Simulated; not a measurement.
# From PBEsol to G0W0: SnS (rocksalt (001) film, 2 layers), part 2 of 2

Aim: the quasiparticle gap of SnS (rocksalt (001) film, 2 layers), starting from PBEsol.

PBEsol, then G0W0 on it, plane waves, PAW. Known limits of the many-body steps: not at the basis limit; coarse mesh for a sheet; no spin-orbit coupling.

So far. Step 2 (Bands along the symmetry lines): The gap is direct, at (0.400, 0.000, 0.000). Step 3 (One-shot GW): The gap on the mesh goes from 1.87 eV to 2.43 eV, a correction of +0.57 eV. Between the two edge states, bare exchange in place of the xc potential would open the gap by 4.90 eV, and correlation takes back 4.33 eV. The start differs from the 1.16 eV found before because this mesh misses an edge.

### Step 3. One-shot GW (continued)

Level of this step: G0W0 on PBEsol, plane waves, PAW; PAW set soft_1.

The parts of the quasiparticle energy at the two band edges (eV; QP = start + Σx + Σc − Vxc):

| run | edge | start | Σx | Σc | Vxc | Z | QP |
| --- | --- | --- | --- | --- | --- | --- | --- |
| G0W0 | valence top | -4.80 | -16.37 | 1.35 | -14.85 | 0.71 | -4.98 |
| G0W0 | conduction bottom | -2.94 | -5.37 | -2.98 | -8.74 | 0.75 | -2.55 |

### Step 4. Spin-orbit coupling

The many-body steps leave out spin-orbit coupling, so its effect is taken from a two-component run, with twice the bands.

This step: DFT, PBEsol with spin-orbit coupling, plane waves, PAW; PAW set soft_1.

input.yaml reads:

```yaml
crystal:
  lattice:
    - [4.1012193309, 0.0, 0.0]
    - [0.0, 4.1012193309, 0.0]
    - [0.0, 0.0, 28.7]
  atoms:
    - { symbol: Sn, position: [0.0, 0.0, 0.4521656595] }
    - { symbol: S, position: [0.5, 0.5, 0.4588981289] }
    - { symbol: Sn, position: [0.5, 0.5, 0.5478343405] }
    - { symbol: S, position: [0.0, 0.0, 0.5411018711] }
  periodic: [true, true, false]
kpoints:
  mp_grid: { grid: [6, 6, 1] }
  band_path:
    path:
      - [0.0, 0.0, 0.0]
      - [0.5, 0.0, 0.0]
      - [0.5, 0.5, 0.0]
      - [0.0, 0.5, 0.0]
      - [0.4, 0.0, 0.0]
    npoints: 1
hamiltonian:
  xc: pbesol
  pseudopotentials: { kind: paw_fr, paw: { folder: soft_1 }, xc_functional: pbe }
scf:
  occupations: { method: fermi_dirac, width: 0.02 }
  n_extra_bands: 10
magnetization:
  noncollinear: true
  spin_orbit: true
output:
  eigenvalues: true
```

Run with:

```sh
$ dft run input.yaml --threads 8 --pin off --max-ram 17510MiB --backend cpu --events-out ev --progress --plain --runs-dir out
```

Numbers of over 12 decimals in the logs are rounded to 6 here.

The program printed:

```text
[...]
non-collinear run that drives no moment, with spin-orbit: no starting moment large enough to seed its density (crystal.atoms[].spin), no starting occupations that ask for one, no magnetisation constraint and no magnetic field, so the semilocal B_xc is pinned to zero
Crystal: 4 atoms, lattice volume = 482.734 Å³
Basis set: ecut = 420 eV, 9447 PW (Γ)
Bands: 50, of which v1, the nominal top of the filled ones, is band 40 counted from 1 (39 counted from 0)
Symmetry: 16 space group operations + 16 with time reversal
[...]
k-points: 10 of 36
Projection manifold: j_resolved (fully-relativistic pseudo-atomic orbitals)
[...]
SCF iter   1: F=—  HF=-13675.942321 eV  |F-HF|=—  |Δ(HF+E_count)|=         —  Δρ=1.52e-2  dr2=2.52e0  dr2_m=0.00e0 (ungated)  ethr=3.10e-3  |M|=0.00e0 ∫|m|=0.00e0 μB  |m|>n=0.0e0 m-floor=0.0e0 τ_xc=0.0e0  β_m=0.30  ⟨swp⟩=13.5  Hψ=1730  notcnv=0  defer=2
[...]
spin=Noncollinear: Resta preconditioning applied to the charge; magnetization (m_x, m_y, m_z) channels mix plain (no charge-response kernel on spin).
SCF iter   2: F=—  HF=-13675.287628 eV  |F-HF|=—  |Δ(HF+E_count)|=   6.55e-1  Δρ=7.05e-3  dr2=3.45e-1  dr2_m=0.00e0 (ungated)  ethr=3.10e-3  |M|=0.00e0 ∫|m|=0.00e0 μB  |m|>n=0.0e0 m-floor=0.0e0 τ_xc=0.0e0  β_m=0.38  ⟨swp⟩=3.6  Hψ=432  notcnv=0  defer=44
[...]
SCF iter   9: F=-13675.220931 eV  HF=-13675.220931 eV  |F-HF|=4.89e-9  |Δ(HF+E_count)|=   8.48e-8  Δρ=7.01e-7  dr2=2.64e-9  dr2_m=0.00e0 (ungated)  ethr=2.50e-10  |M|=0.00e0 ∫|m|=0.00e0 μB  |m|>n=0.0e0 m-floor=0.0e0 τ_xc=0.0e0  ⟨swp⟩=20.9  Hψ=1427  notcnv=0
SCF 1 converged in 9 iterations: F = -13675.220931 eV  dr2 = 2.64e-9
[...]
SCF converged after 9 iterations
Magnetization: |M| = 0.0000 μB,  M = (+0.0000, +0.0000, +0.0000) μB
Absolute magnetization: 0.0000 μB (∫|m|)
  site 0: m = (+0.0000, +0.0000, +0.0000) μB, |m| = 0.0000 μB  (R = 1.05 Å)
  site 1: m = (+0.0000, +0.0000, +0.0000) μB, |m| = 0.0000 μB  (R = 1.05 Å)
  site 2: m = (+0.0000, +0.0000, +0.0000) μB, |m| = 0.0000 μB  (R = 1.05 Å)
  site 3: m = (+0.0000, +0.0000, +0.0000) μB, |m| = 0.0000 μB  (R = 1.05 Å)
Free energy (F): -13675.220931 eV
[...]
Internal energy: -13675.220931 eV  (E = F + TS)
E sigma→0 (E₀):  -13675.220931 eV
Fermi energy:    -3.864626 eV
[...]
--- Band table (eV; the first three rows and the last of 10) ---
  k-point 0: bands = [... 36 lower, -6.4843, -6.4843, -4.8880, -4.8880, -2.9588, -2.9588, -0.8241 (-0.8241°), -0.8241 (-0.8241°), ... 6 higher]
  k-point 1: bands = [... 36 lower, -5.7934, -5.7934, -5.0280, -5.0280, -2.7788, -2.7788, -1.3860 (-1.3860°), -1.3860 (-1.3860°), ... 6 higher]
  k-point 2: bands = [... 36 lower, -5.3369, -5.3369, -4.6769, -4.6769, -3.0522, -3.0522, -2.2101, -2.2101, ... 6 higher]
  k-point 9: bands = [... 36 lower, -6.3810, -6.3810, -6.3810, -6.3810, -0.6280, -0.6280, -0.6280, -0.6280, ... 6 higher]
  ° read free of the cell's end (the report's vacuum.weakly_bound_levels)
```

Elapsed: 13 s, on 8 threads of Arm Neoverse V1, shared host; peak memory 2.6 GiB.

Numbers from this step:

| Item | Value |
| --- | --- |
| gap | 1.112 eV |
| valence top at | k = (0.400, 0.000, 0.000) |
| conduction bottom at | k = (0.400, 0.000, 0.000) |
| least direct gap | 1.112 eV |
| cell height | 28.7 Å |
| thickness between outer atoms | 2.746 Å |
| ionisation potential (top face) | 4.468 eV |
| electron affinity (top face) | 3.356 eV |

The gap stands −0.04 eV against PBEsol.

With spin-orbit coupling the PBEsol gap goes from 1.157 eV to 1.112 eV, a change of −0.045 eV, read at the same corners and edge points and on the mesh. Added to the G0W0 gap, 2.435 eV, it gives 2.390 eV.

### Step 5. What came out

```
PBEsol gap                 : 1.16 eV, direct
G0W0 gap on the mesh       : 2.43 eV, from k = (0.250, 0.250, 0.000) to k = Γ
with the spin-orbit change : 2.39 eV
GW settings                : 4×4×1 mesh, 387 empty bands, screening to 50 eV, PAW set soft_1 files
known limits               : not at the basis limit; coarse mesh for a sheet
```

In words: The starting gap on the GW mesh lies 0.71 eV above that of the first step, which used other files or more points, so the gap over the zone is lower by roughly that much. G0W0 changes the gap by +0.57 eV, from 1.87 eV to 2.43 eV on the mesh: the valence edge shifts by −0.18 eV and the conduction edge by +0.39 eV on the run's own scale; in a sheet such absolute shifts are far from their band limit. Z is 0.71 and 0.75 at the edges, as usual for well-defined quasiparticles. The GW step took 45 s, about 11 times the 4 s of the PBEsol step. The run is at finite bands, cutoff and mesh; with a second rung (182 bands and 28 eV gave 2.29 eV, 407 bands and 50 eV 2.43 eV), a line in one over the bands estimates the limit at 2.55 eV on this mesh. In a film the band edges may be surface states, so its gap need not approach the bulk's. At these cutoffs the gaps of films stand short of the band limit, often by tenths of an eV, while the trend with thickness is less touched. The mesh in the plane is coarse for a sheet; gap and any exciton binding can still move on denser ones.

[Paths, hosts, dates, memory and timing lines, banners, echoed tables and standing remarks are left out of the program output.]

[Logs are printed without paths, hosts, clocks, repeated set-up lines and the standing remarks that a program may print on its own settings, such as how far it seeks lower states.]

[Runs of the session that timed out or met a known fault of the program may be left out.]

[Cells called generated may have been cut or substituted from an entry of the Crystallography Open Database or the Materials Project.]

[Hosts, paths, dates, database ids (printed as entryN), source tags and the programs' standing remarks are cut or masked in the printed files.]
